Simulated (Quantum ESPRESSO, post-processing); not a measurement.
# Li2S (antifluorite type): gap and tunnelling decay against the lattice constant, part 4 of 4

Wanted: energy, gap and decay constants of Li2S (antifluorite type) over a range of lattice constants.

Quantum ESPRESSO 7.5; plane-wave DFT, PBE, GBRV ultrasoft pseudopotentials.

So far. Step 6 (SCF with pw.x, a = 5.72 Å): The run needed 9 iterations to bring the estimated error under 1e-09 Ry.

## 10. Self-consistent run, a = 6.063 Å

a4.scf.in

```
&control
  prefix = 'a4.scf'
  outdir = './out'
  pseudo_dir = './pseudo'
  calculation = 'scf'
  tprnfor = .true.
/
&system
  ibrav = 0
  nat = 6
  ntyp = 2
  ecutwfc = 40
  ecutrho = 200
  occupations = 'fixed'
  nbnd = 16
/
&electrons
  conv_thr = 1e-09
  mixing_beta = 0.6
  electron_maxstep = 120
/
ATOMIC_SPECIES
  S   32.0600  s_pbe_v1.4.uspp.F.UPF
  Li  6.9400  li_pbe_v1.4.uspp.F.UPF
CELL_PARAMETERS angstrom
  4.28718841433404 0.00000000000000 0.00000000000000
  0.00000000000000 4.28718841433404 0.00000000000000
  0.00000000000000 0.00000000000000 6.06300000000000
ATOMIC_POSITIONS crystal
  S   0.000000000000 0.000000000000 0.000000000000
  Li  0.500000000000 0.000000000000 0.250000000000
  Li  0.000000000000 0.500000000000 0.250000000000
  S   0.500000000000 0.500000000000 0.500000000000
  Li  0.500000000000 0.000000000000 0.750000000000
  Li  0.000000000000 0.500000000000 0.750000000000
K_POINTS automatic
  6 6 6 0 0 0
```

On the command line:

```bash
OMP_NUM_THREADS=1 mpirun -n 4 pw.x -nk 4 -in a4.scf.in > a4.scf.out
```

The program printed:

```text
[banner, memory and clock lines left out]
Program PWSCF v.7.5 starts
[...]
Message from routine setup:
[...]
number of electrons       =        24.00
     number of Kohn-Sham states=           16
     kinetic-energy cutoff     =      40.0000  Ry
     charge density cutoff     =     200.0000  Ry
[...]
number of k points=    40
[...]
Dense  grid:    36035 G-vectors     FFT dimensions: (  40,  40,  54)
[...]
Starting wfcs are   28 randomized atomic wfcs
[...]
estimated scf accuracy    <       0.16913750 Ry
[...]
estimated scf accuracy    <       0.02106694 Ry
[...]
estimated scf accuracy    <       0.00022521 Ry
[...]
estimated scf accuracy    <       0.00008856 Ry
[...]
estimated scf accuracy    <       0.00009165 Ry
[...]
estimated scf accuracy    <       0.00000036 Ry
[...]
estimated scf accuracy    <       0.00000201 Ry
[...]
estimated scf accuracy    <       0.00000099 Ry
[...]
estimated scf accuracy    <       0.00000011 Ry
[...]
estimated scf accuracy    <       0.00000006 Ry
[...]
highest occupied, lowest unoccupied level (ev):     1.1188    4.5145
!    total energy              =    -106.65656202 Ry
     estimated scf accuracy    <          4.2E-10 Ry
[...]
one-electron contribution =     -40.40430285 Ry
     hartree contribution      =      21.06706201 Ry
     xc contribution           =     -30.59844829 Ry
     ewald contribution        =     -56.72087290 Ry
     convergence has been achieved in  11 iterations
[...]
Total force =     0.000000     Total SCF correction =     0.000002
[...]
```

Elapsed: 11 s, on 4 MPI ranks of Intel Xeon Platinum 8488C (Sapphire Rapids), shared host; peak memory 0.42 GiB.

Read from the output:

| Property | Result |
| --- | --- |
| free energy | -1451.1365 eV |
| valence top, on the run's zero | 1.119 eV |
| conduction bottom, on the run's zero | 4.514 eV |
| gap by band count | 3.396 eV |

## 11. Complex bands with pwcond.x, a = 6.063 Å

a4.cbs.in

```
&inputcond
  outdir = './out'
  prefixl = 'a4.scf'
  band_file = 'a4.cbs'
  ikind = 0
  ewind = 4.0
  epsproj = 1e-05
  nz1 = 7
  energy0 = 7.02
  denergy = -0.27
/
3
  0.00000000 0.00000000 1.00000000
  0.50000000 0.00000000 1.00000000
  0.50000000 0.50000000 1.00000000
31
```

On the command line:

```bash
OMP_NUM_THREADS=1 mpirun -n 4 pwcond.x -in a4.cbs.in > a4.cbs.out
```

The program printed:

```text
[banner, memory and clock lines left out]
Program PWCOND v.7.5 starts
[citation notice left out]

[...]
./out/a4.scf.save/

     IMPORTANT: XC functional enforced from input :
     Exchange-correlation= PBE
                           (   1   4   3   4   0   0   0)
     Any further DFT definition will be discarded
     Please, verify this is what you really want

     Reading collected, re-writing distributed wavefunctions

===== INPUT FILE containing the left lead =====

     GEOMETRY:

     lattice parameter (alat)  =       8.1016  a.u.
[...]
Left moving states:
   k1(2pi/a)   k2(2pi/a)   E-Ef (eV)
  -0.3369181   0.0000000   6.7500000
  -0.3369181   0.0000000   6.7500000
[... further energies and points left out ...]
---  E-Ef =   -0.8100000  k =    0.5000000   0.5000000
---  ie =         30  ik =          3
 Nchannels of the left tip =            0
 Right moving states:
   k1(2pi/a)   k2(2pi/a)   E-Ef (eV)
 Left moving states:
   k1(2pi/a)   k2(2pi/a)   E-Ef (eV)

---  E-Ef =   -1.0800000  k =    0.5000000   0.5000000
---  ie =         31  ik =          3
 Nchannels of the left tip =            0
 Right moving states:
   k1(2pi/a)   k2(2pi/a)   E-Ef (eV)
 Left moving states:
   k1(2pi/a)   k2(2pi/a)   E-Ef (eV)

[...]
```

The job ended after 79 s (4 MPI ranks; peak memory 0.32 GiB; 5.2 min of CPU time).

This step gave:

| Property | Result |
| --- | --- |
| peak of the smallest κ at the zone centre | 0.292 Å⁻¹ |
| peak of the smallest κ at (1/2, 0) | 0.49 Å⁻¹ |

K across = (0, 0) in the cell's reciprocal vectors; values within 0.0025 1/Å of each other count once, columns are sorted by size at each energy, a dash where no further value was kept. The Im kz of the slowest decaying states by energy, zero at the highest filled level of the SCF mesh:

| energy (eV) | decay 1 (Å⁻¹) | decay 2 (Å⁻¹) | decay 3 (Å⁻¹) |
| --- | --- | --- | --- |
| -1.08 | 0.758 | 1.5 | 1.60 |
| -0.81 | 0.743 | 1.48 | 1.58 |
| -0.54 | 0.725 | 1.46 | 1.55 |
| -0.27 | 0.707 | 1.44 | 1.53 |
| 0.00 | 0.015 | 0.687 | 1.42 |
| 0.27 | 0.173 | 0.271 | 0.665 |
| 0.54 | 0.228 | 0.361 | 0.642 |
| 0.81 | 0.261 | 0.419 | 0.617 |
| 1.08 | 0.28 | 0.46 | 0.59 |
| 1.35 | 0.289 | 0.489 | 0.56 |
| 1.62 | 0.292 | 0.51 | 0.528 |
| 1.89 | 0.287 | 0.493 | 0.525 |
| 2.16 | 0.275 | 0.453 | 0.534 |
| 2.43 | 0.257 | 0.408 | 0.539 |
| 2.70 | 0.229 | 0.355 | 0.54 |
| 2.97 | 0.188 | 0.289 | 0.538 |
| 3.24 | 0.119 | 0.196 | 0.532 |
| 3.51 | 0.522 | 1.08 | 1.17 |
| 3.78 | 0.508 | 1.04 | 1.14 |
| 4.05 | 0.491 | 1.00 | 1.11 |
| 4.32 | 0.47 | 0.954 | 1.08 |
| 4.59 | 0.125 | 0.443 | 0.902 |
| 4.86 | 0.177 | 0.411 | 0.842 |
| 5.13 | 0.206 | 0.371 | 0.77 |
| 5.40 | 0.223 | 0.321 | 0.68 |
| 5.67 | 0.232 | 0.255 | 0.557 |
| 5.94 | 0.153 | 0.235 | 0.35 |
| 6.21 | 0.233 | 0.881 | 1.12 |
| 6.48 | 0.227 | 0.853 | 1.09 |
| 6.75 | 0.215 | 0.417 | 0.825 |
| 7.02 | 0.197 | 0.597 | 0.797 |

## 12. The series side by side

Energy, gap and decay by lattice constant:

| a (Å) | energy over the lowest (eV a cell) | gap on the mesh (eV) | slowest κ at mid-gap (1/Å) | at k across | peak of κ at the zone centre (1/Å) |
| --- | --- | --- | --- | --- | --- |
| 5.377 | 0.415 | 3.23 | 0.326 | (1/2, 1/2) | 0.363 |
| 5.548 | 0.086 | 3.33 | 0.337 | the zone centre | 0.345 |
| 5.720 | 0.000 | 3.40 | 0.323 | the zone centre | 0.326 |
| 5.892 | 0.103 | 3.44 | 0.308 | the zone centre | 0.308 |
| 6.063 | 0.349 | 3.40 | 0.291 | the zone centre | 0.292 |

## 13. A check by hand

Through 10 Å of barrier T ∝ exp(−2κd) is exp(−20 × 0.326) = 0.0015 at a = 5.377 Å and exp(−20 × 0.291) = 0.003 at 6.063 Å, interfaces aside.

## 14. Results

```yaml
lattice_constant_of_least_energy: 5.705 Å
at_a_5p377_a_gap_slowest_decay_at_mid_gap: 3.23 eV, 0.326 1/Å
at_a_5p548_a_gap_slowest_decay_at_mid_gap: 3.33 eV, 0.337 1/Å
at_a_5p720_a_gap_slowest_decay_at_mid_gap: 3.40 eV, 0.323 1/Å
at_a_5p892_a_gap_slowest_decay_at_mid_gap: 3.44 eV, 0.308 1/Å
at_a_6p063_a_gap_slowest_decay_at_mid_gap: 3.40 eV, 0.291 1/Å
```

At a = 5.720 Å, the point nearest the energy minimum, the gap is 3.40 eV and the slowest state decays with κ = 0.323 1/Å at mid-gap (PBE, GBRV ultrasoft). A third-order Birch-Murnaghan fit puts the least energy at a = 5.705 Å. As the lattice grows from 5.38 to 6.06 Å the gap changes direction (3.23 to 3.40 eV) and the slowest decay at mid-gap changes direction (0.326 to 0.291 1/Å). The slowest decay moves between points: (1/2, 1/2) at 5.38 Å, the zone centre at 5.55 Å, the zone centre at 5.72 Å, the zone centre at 5.89 Å and the zone centre at 6.06 Å. In a two-band model κ at mid-gap is 0.5123 √(m* E_g/4) with m* in electron masses; the values here ask for m* of 0.38 to 0.52, while κ/E_g runs from 0.086 to 0.101 1/(Å eV). κ at mid-gap is interpolated between grid points. Where the gap is indirect this mass is a fitting number, not a band mass. The structure type is imposed. Only three points across the current were solved, and the gap is that of the SCF mesh. A semilocal gap is too small, and so are decay constants deep inside it.

[Logs are printed without paths, hosts, clocks, repeated set-up lines and the standing remarks that a program may print on its own settings, such as how far it seeks lower states.]

[Hosts, paths, dates, database ids (printed as entryN), source tags and the programs' standing remarks are cut or masked in the printed files.]

[Maps of the electrostatic potential energy from the unnamed code leave out the sawtooth potential of an applied field or a dipole correction, so their vacuum need not be flat; planar profiles and work functions include it.]
